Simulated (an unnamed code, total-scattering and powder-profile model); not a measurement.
**The PDF of Mg2MnCu4Sn**

Space group Amm2 (no. 38), a = 4.4513 Å, b = 5.7081 Å, c = 9.8151 Å.

```
site  atom    x       y       z
  2b    Sn  1/2     1/2  0.1777
  2b    Cu  1/2     1/2  0.6828
  4e    Cu  1/2  0.7390  0.9119
  2a    Cu    0     1/2  0.8328
  2a    Mn    0     1/2  0.3330
  4d    Mg    0  0.7599  0.0749
```

The structure is made up (other elements in a known structure type) and was relaxed with DFT (PBE) in that symmetry; it need not be stable.

G(r) = 4πr[ρ(r) − ρ₀] is calculated in real space: each pair gives a Gaussian of variance (Ui + Uj)(1 − δ₂/r² + Qbroad²r²) and weight bi bj/⟨b⟩², damped by exp(−(Qdamp r)²/2) and cut at Qmax. Settings: X-ray weights (bi = Z), Uiso Sn 0.0079, Cu 0.0092, Mn 0.0106, Mg 0.0108 Å², Qmax 24 Å⁻¹, Qdamp 0.02 Å⁻¹, Qbroad 0.02 Å⁻¹, δ₂ 1 Å², r up to 12.0 Å.

Q: Where are the maxima of G(r), and which pairs make the first ones?

| maximum (Å) | G (Å⁻²) | heaviest pairs near it |
| --- | --- | --- |
| 2.78 | 7.7 | Cu–Cu 2.630 to 2.724 Å, 4.5 per Cu on average; Sn–Cu 2.740 to 2.854 Å, 4 per Sn on average; Cu–Mn 2.788 to 2.854 Å, 1.5 per Cu on average |
| 3.96 | 0.9 | Sn–Cu 3.927 to 4.051 Å, 6 per Sn on average; Cu–Mn 3.908 Å, 1 per Cu on average; Cu–Mg 3.957 to 3.987 Å, 3 per Cu on average |

Weights bi bj/⟨b⟩² an atom pair: Sn–Sn 3.46, Sn–Cu 2.01, Sn–Mn 1.73, Sn–Mg 0.83, Cu–Cu 1.16, Cu–Mn 1.00, Cu–Mg 0.48, Mn–Mn 0.87, Mn–Mg 0.42, Mg–Mg 0.20.

Further pairs under 3.3 Å, not among the heaviest above: Mn–Mg 2.742 Å, 2 per Mn; Mg–Mg 2.742 Å, 1 per Mg; Mn–Mg 2.935 Å, 2 per Mn; Sn–Cu 2.944 Å, 2 per Sn; Mg–Mg 2.966 Å, 1 per Mg; Cu–Cu 2.980 Å, 0.5 per Cu.

Maxima of clear prominence from the shortest distance on, r in Å (G in Å⁻²): 2.78 (7.7), 3.96 (0.9), 4.93 (5.0), 6.67 (1.4), 7.38 (4.6), 8.83 (5.3), 9.41 (1.8), 10.23 (0.6), 11.18 (2.0), 11.66 (1.8).

Cost of the run (unnamed code, cell relaxation, PBE, spin-polarised, Mg2MnCu4Sn, 8 atoms, k-mesh 6×6×6, cutoff 420 eV): 5.8 min of wall time on 4 threads of Arm Neoverse V1, shared host.

[Logs are printed without paths, hosts, clocks, repeated set-up lines and the standing remarks that a program may print on its own settings, such as how far it seeks lower states.]

[A formula made up here can match a known compound.]
